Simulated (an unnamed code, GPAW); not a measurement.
# 2H-TaOSe bilayer, like faces together: work function by functional and basis, part 2 of 3

Aim: the work function of both faces of 2H-TaOSe bilayer, like faces together, and its spread over functionals and bases.

GPAW 26.7.0 and the unnamed code; unnamed-code plane waves; layer without images along its normal, relaxation of atoms and in-plane cell, with D3(BJ) dispersion; PAW set soft_1 (the session's first sound run).

So far. Step 2 (Relaxation): The relaxation lowered the energy of the cell by 1.24 eV.

### Step 3. Plane waves, PBE

With the geometry fixed, the planar mean of the potential gives the vacuum level on each side.

This step: GPAW, PAW setups; slab in vacuum (GPAW 26.7.0).

The cell differs from the one that the last finished run ended in (c 42.329 → 22.054 Å).

run.py

```python
import json
import numpy as np
from ase import Atoms
from gpaw import GPAW, PW

slab = Atoms(
    ['Se', 'Ta', 'O', 'Se', 'Ta', 'O'],
    positions=[
        [0.00000, 1.84492, 7.00000],
        [0.00000, 0.00000, 8.81017],
        [-0.00000, 1.84492, 9.83682],
        [1.59774, 0.92246, 15.05386],
        [-0.00000, 1.84492, 13.23905],
        [1.59774, 0.92246, 12.22493]],
    cell=[[3.19549, -0.0, -0.0], [-1.59774, 2.76737, 0.0], [-0.0, -0.0, 22.0539]],
    pbc=[True, True, False],
    magmoms=[0.0, 1.0, 0.0, 0.0, 1.0, 0.0])

slab.calc = GPAW(mode=PW(500), xc='PBE', kpts={'size': (12, 12, 1), 'gamma': True},
                 occupations={'name': 'fermi-dirac', 'width': 0.05}, nbands='160%',
                 convergence={'density': 1e-05}, maxiter=200,
                 poissonsolver={'dipolelayer': 'xy'},
                 symmetry={'tolerance': 1e-3}, txt='slab.txt')
result = {}
energy = slab.get_potential_energy()
fermi = slab.calc.get_fermi_level()
v = slab.calc.get_electrostatic_potential().mean((0, 1)) - fermi
n = slab.calc.get_pseudo_density().mean((0, 1))
L = slab.cell[2, 2]
z = np.arange(len(v)) * L / len(v)
low, high = slab.positions[:, 2].min(), slab.positions[:, 2].max()
below, above = np.interp([low - 4.8, high + 4.8], z, v)
slopes = [np.interp(x, z, np.gradient(v, z)) for x in (low - 4.8, high + 4.8)]
eps = np.array([[slab.calc.get_eigenvalues(k, s) for k in range(len(slab.calc.get_ibz_k_points()))]
                for s in range(slab.calc.get_number_of_spins())]) - fermi
top, bottom = eps[eps < 0].max(), eps[eps > 0].min()
dipole = slab.get_dipole_moment()[2]
print(f'energy {energy:.4f} eV, Fermi level {fermi:.4f} eV, dipole {dipole:.5f} e A')
print(f'potential 4.8 A off the faces, from the Fermi level: lower {below:.4f} eV, upper {above:.4f} eV')
print(f'slope of the potential there: lower {slopes[0]:.5f}, upper {slopes[1]:.5f} eV/A')
print(f'nearest levels on the mesh: {top:.4f} and {bottom:.4f} eV')
print('magnetic moment', round(slab.get_magnetic_moment(), 3))
result.update(energy=energy, fermi=fermi, dipole=dipole, below=below, above=above, slopes=slopes, edges=[top, bottom],
              z=z.tolist(), v=v.tolist(), n=n.tolist(), positions=slab.positions.tolist(),
              forces=slab.get_forces(apply_constraint=False).tolist(), moments=slab.get_magnetic_moments().tolist())
json.dump(result, open('result.json', 'w'))
```

Started as:

```bash
$ OMP_NUM_THREADS=1 OPENBLAS_NUM_THREADS=1 python run.py
```

What it wrote:

```text
energy -45.0152 eV, Fermi level 1.7453 eV, dipole 0.00097 e A
potential 4.8 A off the faces, from the Fermi level: lower 5.0103 eV, upper 4.9949 eV
slope of the potential there: lower -0.00069, upper 0.00091 eV/A
nearest levels on the mesh: -0.0031 and 0.0176 eV
magnetic moment 1.266
```

This step gave:

| Quantity | Value |
| --- | --- |
| dipole along the normal | 9.73e-4 e·Å |
| levels nearest the Fermi level on the mesh | -0.003098, 0.01762 eV from the Fermi level |
| upper work function | 4.995 eV |
| lower work function | 5.010 eV |
| site moments | 0.008517, 0.3390, 0.04590, 0.007888, 0.3509, 0.04983 μB |
| sum of the site moments | 0.8020 μB |

Electrostatic potential energy of an electron (without an applied field's), less the Fermi level, planar mean against z:

z (Å), electrostatic potential energy of an electron (without an applied field's), less the Fermi level, planar mean (eV) and a bar from the least value:
```
      0.0        5.0 ##############################
      0.5        5.0 ##############################
      1.0        5.0 ##############################
      1.5        5.0 ##############################
      2.0        5.0 ##############################
      2.5        5.0 ##############################
      3.0        5.0 ##############################
      3.5        5.0 ##############################
      4.0        5.0 ##############################
      4.5        5.0 ##############################
      5.0        4.9 ##############################
      5.5        4.4 #############################
      6.0        2.2 ###########################
      6.5       -7.0 #################
      7.0      -22.0 
      7.5       -8.7 ###############
      8.0       -5.8 ##################
      8.5      -18.2 ####
      9.0      -21.4 #
      9.5      -11.8 ###########
     10.0       -7.9 ################
     10.5        3.0 ############################
     11.0        4.7 ##############################
     11.5        3.4 ############################
     12.0       -6.0 ##################
     12.5      -12.0 ###########
     13.0      -20.4 ##
     13.5      -19.6 ###
     14.0       -6.6 #################
     14.5       -7.4 ################
     15.0      -21.7 
     15.5       -8.8 ###############
     16.0        1.6 ##########################
     16.5        4.3 #############################
     17.0        4.8 ##############################
     17.5        5.0 ##############################
     18.0        5.0 ##############################
     18.5        5.0 ##############################
     19.0        5.0 ##############################
     19.5        5.0 ##############################
     20.0        5.0 ##############################
     20.5        5.0 ##############################
     21.0        5.0 ##############################
     21.5        5.0 ##############################
```

The pseudo valence density, planar mean oscillates, so the rows of the table below give means over windows of 1 Å about each position, cut where the curve ends. Its maxima inside the range that stand out by 2 % of the span (Å: e/Å³): 6.6: 0.409, 7.5: 0.478, 8.8: 1.34, 9.7: 0.901, 12.3: 0.907, 13.2: 1.34, 14.5: 0.477, 15.4: 0.409. Its minima: 7.0: 0.221, 7.9: 0.407, 9.4: 0.805, 11.0: 0.0493, 12.7: 0.820, 14.2: 0.404, 15.1: 0.220.

The pseudo valence density, planar mean by z; means over each step:

```tsv
z (Å)	pseudo valence density, planar mean (e/Å³)
3	2.2e-5
4	4.9e-4
5	0.0103
6	0.168
7	0.357
8	0.524
9	1.06
10	0.653
11	0.0915
12	0.614
13	1.06
14	0.549
15	0.361
16	0.186
17	0.0124
18	5.7e-4
19	2.7e-5
```

Site moment by atom:

```tsv
atom	site moment (μB)
Se1	0.009
Ta2	0.339
O3	0.046
Se4	0.008
Ta5	0.351
O6	0.050
```

Force by atom:

```tsv
atom	x (eV/Å)	y (eV/Å)	z (eV/Å)	size
Se1	0.000	0.000	-0.150	0.150
Ta2	0.000	0.000	-0.102	0.102
O3	0.000	0.000	0.078	0.078
Se4	0.000	0.000	0.149	0.149
Ta5	0.000	0.000	0.104	0.104
O6	0.000	0.000	-0.081	0.081
```

The potential is flat to 9.1e-4 eV/Å where it is read, so the vacuum is wide enough. The geometry is the other program's minimum (found with a dispersion term); here the largest force on a free atom is 0.15 eV/Å.

### Step 4. Self-consistent run: xc = "LDA"

The same geometry under LDA, to see how far the functional moves the levels against the vacuum.

run.py, as its differences from that of step 3:

```diff
@@ -18,3 +18,3 @@
 
-slab.calc = GPAW(mode=PW(500), xc='PBE', kpts={'size': (12, 12, 1), 'gamma': True},
+slab.calc = GPAW(mode=PW(500), xc='LDA', kpts={'size': (12, 12, 1), 'gamma': True},
                  occupations={'name': 'fermi-dirac', 'width': 0.05}, nbands='160%',
```

What it wrote:

```text
energy -50.2067 eV, Fermi level 1.3137 eV, dipole 0.00071 e A
potential 4.8 A off the faces, from the Fermi level: lower 5.3968 eV, upper 5.3869 eV
slope of the potential there: lower -0.00069, upper 0.00090 eV/A
nearest levels on the mesh: -0.0224 and 0.0019 eV
magnetic moment 0.929
```

Numbers from this step:

| Item | Value |
| --- | --- |
| dipole along the normal | 7.09e-4 e·Å |
| levels nearest the Fermi level on the mesh | -0.02242, 0.001880 eV from the Fermi level |
| upper work function | 5.387 eV |
| lower work function | 5.397 eV |
| site moments | 0.01225, 0.2409, 0.03408, 0.01235, 0.2541, 0.03724 μB |
| sum of the site moments | 0.5910 μB |

The electrostatic potential energy of an electron (without an applied field's), less the Fermi level, planar mean by z:

z (Å), electrostatic potential energy of an electron (without an applied field's), less the Fermi level, planar mean (eV) and a bar from the least value:
```
      0.0        5.4 ##############################
      0.5        5.4 ##############################
      1.0        5.4 ##############################
      1.5        5.4 ##############################
      2.0        5.4 ##############################
      2.5        5.4 ##############################
      3.0        5.4 ##############################
      3.5        5.4 ##############################
      4.0        5.4 ##############################
      4.5        5.4 ##############################
      5.0        5.3 ##############################
      5.5        4.8 #############################
      6.0        2.5 ###########################
      6.5       -6.6 #################
      7.0      -21.6 
      7.5       -8.3 ###############
      8.0       -5.4 ##################
      8.5      -17.7 ####
      9.0      -20.8 #
      9.5      -11.3 ###########
     10.0       -7.4 ################
     10.5        3.5 ############################
     11.0        5.3 ##############################
     11.5        3.9 ############################
     12.0       -5.6 ##################
     12.5      -11.5 ###########
     13.0      -19.8 ##
     13.5      -19.1 ###
     14.0       -6.1 #################
     14.5       -7.0 ################
     15.0      -21.3 
     15.5       -8.4 ###############
     16.0        2.0 ##########################
     16.5        4.7 #############################
     17.0        5.2 ##############################
     17.5        5.4 ##############################
     18.0        5.4 ##############################
     18.5        5.4 ##############################
     19.0        5.4 ##############################
     19.5        5.4 ##############################
     20.0        5.4 ##############################
     20.5        5.4 ##############################
     21.0        5.4 ##############################
     21.5        5.4 ##############################
```

The pseudo valence density, planar mean oscillates, so the rows of the table below give means over windows of 1 Å about each position, cut where the curve ends. Its maxima inside the range that stand out by 2 % of the span (Å: e/Å³): 6.6: 0.411, 7.5: 0.478, 8.8: 1.34, 9.7: 0.900, 12.3: 0.906, 13.2: 1.34, 14.5: 0.477, 15.4: 0.410. Its minima: 7.0: 0.220, 7.9: 0.406, 9.4: 0.805, 11.0: 0.0512, 12.7: 0.821, 14.2: 0.403, 15.1: 0.219.

Pseudo valence density, planar mean against z; means over each step:

z (Å), pseudo valence density, planar mean (e/Å³) and a bar:
```
        3       0.00 
        4       0.00 
        5       0.01 
        6       0.17 #####
        7       0.36 ##########
        8       0.52 ###############
        9       1.06 ##############################
       10       0.65 ##################
       11       0.09 ###
       12       0.61 #################
       13       1.06 ##############################
       14       0.55 ###############
       15       0.36 ##########
       16       0.19 #####
       17       0.01 
       18       0.00 
       19       0.00
```

Site moment by atom:

```tsv
atom	site moment (μB)
Se1	0.012
Ta2	0.241
O3	0.034
Se4	0.012
Ta5	0.254
O6	0.037
```

Force by atom:

```tsv
atom	x (eV/Å)	y (eV/Å)	z (eV/Å)	size
Se1	0.000	0.000	0.600	0.600
Ta2	0.000	0.000	0.196	0.196
O3	0.000	0.000	-0.739	0.739
Se4	0.000	0.000	-0.595	0.595
Ta5	0.000	0.000	-0.228	0.228
O6	0.000	0.000	0.767	0.767
```

The upper face's work function is 5.387 eV, against 4.995 eV in the first plane-wave PBE run at this geometry.

### Step 5. Self-consistent run: xc = "RPBE"

The same geometry under RPBE, to see how far the functional moves the levels against the vacuum.

run.py, as its differences from that of step 4:

```diff
@@ -18,3 +18,3 @@
 
-slab.calc = GPAW(mode=PW(500), xc='LDA', kpts={'size': (12, 12, 1), 'gamma': True},
+slab.calc = GPAW(mode=PW(500), xc='RPBE', kpts={'size': (12, 12, 1), 'gamma': True},
                  occupations={'name': 'fermi-dirac', 'width': 0.05}, nbands='160%',
```

What it wrote:

```text
energy -42.5657 eV, Fermi level 1.9003 eV, dipole 0.00104 e A
potential 4.8 A off the faces, from the Fermi level: lower 4.8649 eV, upper 4.8482 eV
slope of the potential there: lower -0.00070, upper 0.00092 eV/A
nearest levels on the mesh: -0.0390 and 0.0076 eV
magnetic moment 1.335
```

Numbers from this step:

```
dipole along the normal                    : 0.001038 e·Å
levels nearest the Fermi level on the mesh : -0.03895, 0.007648 eV from the Fermi level
upper work function                        : 4.848 eV
lower work function                        : 4.865 eV
site moments                               : 0.005474, 0.3644, 0.04648, 0.004652, 0.3762, 0.05063 μB
sum of the site moments                    : 0.8478 μB
```

The upper face's work function is 4.848 eV, against 4.995 eV in the first plane-wave PBE run at this geometry.

### Step 6. Self-consistent run: xc = "vdW-DF2"

The same geometry under vdW-DF2, to see how far the functional moves the levels against the vacuum (the van der Waals functionals take revPBE setups).

run.py, as its differences from that of step 5:

```diff
@@ -18,3 +18,3 @@
 
-slab.calc = GPAW(mode=PW(500), xc='RPBE', kpts={'size': (12, 12, 1), 'gamma': True},
+slab.calc = GPAW(mode=PW(500), xc='vdW-DF2', kpts={'size': (12, 12, 1), 'gamma': True},
                  occupations={'name': 'fermi-dirac', 'width': 0.05}, nbands='160%',
```

What it wrote:

```text
energy -492.6370 eV, Fermi level 1.6174 eV, dipole 0.00138 e A
potential 4.8 A off the faces, from the Fermi level: lower 5.3210 eV, upper 5.2975 eV
slope of the potential there: lower -0.00099, upper 0.00124 eV/A
nearest levels on the mesh: -0.0029 and 0.0182 eV
magnetic moment 1.273
```

Numbers from this step:

* dipole along the normal: 0.001376 e·Å
* levels nearest the Fermi level on the mesh: -0.002920, 0.01820 eV from the Fermi level
* upper work function: 5.297 eV
* lower work function: 5.321 eV
* site moments: 0.008283, 0.3342, 0.04934, 0.007513, 0.3507, 0.05398 μB
* sum of the site moments: 0.8041 μB

The upper face's work function is 5.297 eV, against 4.995 eV in the first plane-wave PBE run at this geometry.

### Step 7. Real-space grid: mode = "fd"

A real-space grid is a second complete basis, so it checks the plane-wave result.

run.py, as its differences from that of step 6:

```diff
@@ -3,3 +3,3 @@
 from ase import Atoms
-from gpaw import GPAW, PW
+from gpaw import GPAW
 
@@ -18,3 +18,3 @@
 
-slab.calc = GPAW(mode=PW(500), xc='vdW-DF2', kpts={'size': (12, 12, 1), 'gamma': True},
+slab.calc = GPAW(mode='fd', h=0.18, xc='PBE', kpts={'size': (12, 12, 1), 'gamma': True},
                  occupations={'name': 'fermi-dirac', 'width': 0.05}, nbands='160%',
```

What it wrote:

```text
energy -46.1127 eV, Fermi level -5.0006 eV, dipole 0.00081 e A
potential 4.8 A off the faces, from the Fermi level: lower 5.0086 eV, upper 4.9926 eV
slope of the potential there: lower -0.00008, upper 0.00008 eV/A
nearest levels on the mesh: -0.0029 and 0.0180 eV
magnetic moment 1.268
```

Numbers from this step:

| Item | Value |
| --- | --- |
| dipole along the normal | 8.05e-4 e·Å |
| levels nearest the Fermi level on the mesh | -0.002890, 0.01800 eV from the Fermi level |
| upper work function | 4.993 eV |
| lower work function | 5.009 eV |
| site moments | 0.008443, 0.3394, 0.04616, 0.007812, 0.3514, 0.05013 μB |
| sum of the site moments | 0.8034 μB |

Table of electrostatic potential energy of an electron (without an applied field's), less the Fermi level, planar mean by z:

```tsv
z (Å)	electrostatic potential energy of an electron (without an applied field's), less the Fermi level, planar mean (eV)
0.0	5.00
0.5	5.01
1.0	5.01
1.5	5.01
2.0	5.01
2.5	5.01
3.0	5.01
3.5	5.01
4.0	5.00
4.5	4.98
5.0	4.88
5.5	4.39
6.0	2.15
6.5	-6.96
7.0	-22.0
7.5	-8.68
8.0	-5.84
8.5	-18.2
9.0	-21.3
9.5	-11.7
10.0	-7.85
10.5	2.98
11.0	4.68
11.5	3.36
12.0	-6.01
12.5	-12.0
13.0	-20.4
13.5	-19.6
14.0	-6.62
14.5	-7.39
15.0	-21.7
15.5	-8.80
16.0	1.65
16.5	4.26
17.0	4.84
17.5	4.96
18.0	4.99
18.5	4.99
19.0	4.99
19.5	4.99
20.0	4.99
20.5	4.99
21.0	4.99
21.5	4.99
```

The upper face's work function is 4.993 eV, against 4.995 eV in the first plane-wave PBE run at this geometry.

### Step 8. Atomic orbitals: mode = "lcao"

Atom-centred orbitals end a few angstrom from the surface, which tests how much the density's tail matters.

run.py, as its differences from that of step 7:

```diff
@@ -18,4 +18,4 @@
 
-slab.calc = GPAW(mode='fd', h=0.18, xc='PBE', kpts={'size': (12, 12, 1), 'gamma': True},
-                 occupations={'name': 'fermi-dirac', 'width': 0.05}, nbands='160%',
+slab.calc = GPAW(mode='lcao', basis='dzp', h=0.18, xc='PBE', kpts={'size': (12, 12, 1), 'gamma': True},
+                 occupations={'name': 'fermi-dirac', 'width': 0.05}, nbands='120%',
                  convergence={'density': 1e-05}, maxiter=200,
```

What it wrote:

```text
energy -43.4284 eV, Fermi level -5.0505 eV, dipole 0.00100 e A
potential 4.8 A off the faces, from the Fermi level: lower 5.0604 eV, upper 5.0405 eV
slope of the potential there: lower -0.00000, upper -0.00000 eV/A
nearest levels on the mesh: -0.0141 and 0.0077 eV
magnetic moment 1.175
```

Numbers from this step:

```yaml
dipole_along_the_normal: 9.95e-4 e·Å
levels_nearest_the_fermi_level_on_the_mesh: -0.01414, 0.007717 eV from the Fermi level
upper_work_function: 5.041 eV
lower_work_function: 5.060 eV
site_moments: 0.008726, 0.3136, 0.04523, 0.008159, 0.3240, 0.04907 μB
sum_of_the_site_moments: 0.7488 μB
```

The electrostatic potential energy of an electron (without an applied field's), less the Fermi level, planar mean by z:

```tsv
z (Å)	electrostatic potential energy of an electron (without an applied field's), less the Fermi level, planar mean (eV)
0	5.05
1	5.06
2	5.06
3	5.06
4	5.06
5	4.97
6	2.24
7	-22.0
8	-6.01
9	-21.5
10	-7.76
11	4.94
12	-5.91
13	-20.5
14	-6.79
15	-21.8
16	1.73
17	4.93
18	5.04
19	5.04
20	5.04
21	5.04
```

The upper face's work function is 5.041 eV, against 4.995 eV in the first plane-wave PBE run at this geometry.

### Step 9. Result by level

Results by setting:

```tsv
no.	run	upper work function (eV)	lower work function (eV)
1	pw	4.995	5.010
2	LDA	5.387	5.397
3	RPBE	4.848	4.865
4	vdW DF2	5.297	5.321
5	fd	4.993	5.009
6	lcao	5.041	5.060
```

(Continued in part 3 of 3.)

[Logs are printed without paths, hosts, clocks, repeated set-up lines and the standing remarks that a program may print on its own settings, such as how far it seeks lower states.]

[Hosts, paths, dates, database ids (printed as entryN), source tags and the programs' standing remarks are cut or masked in the printed files.]
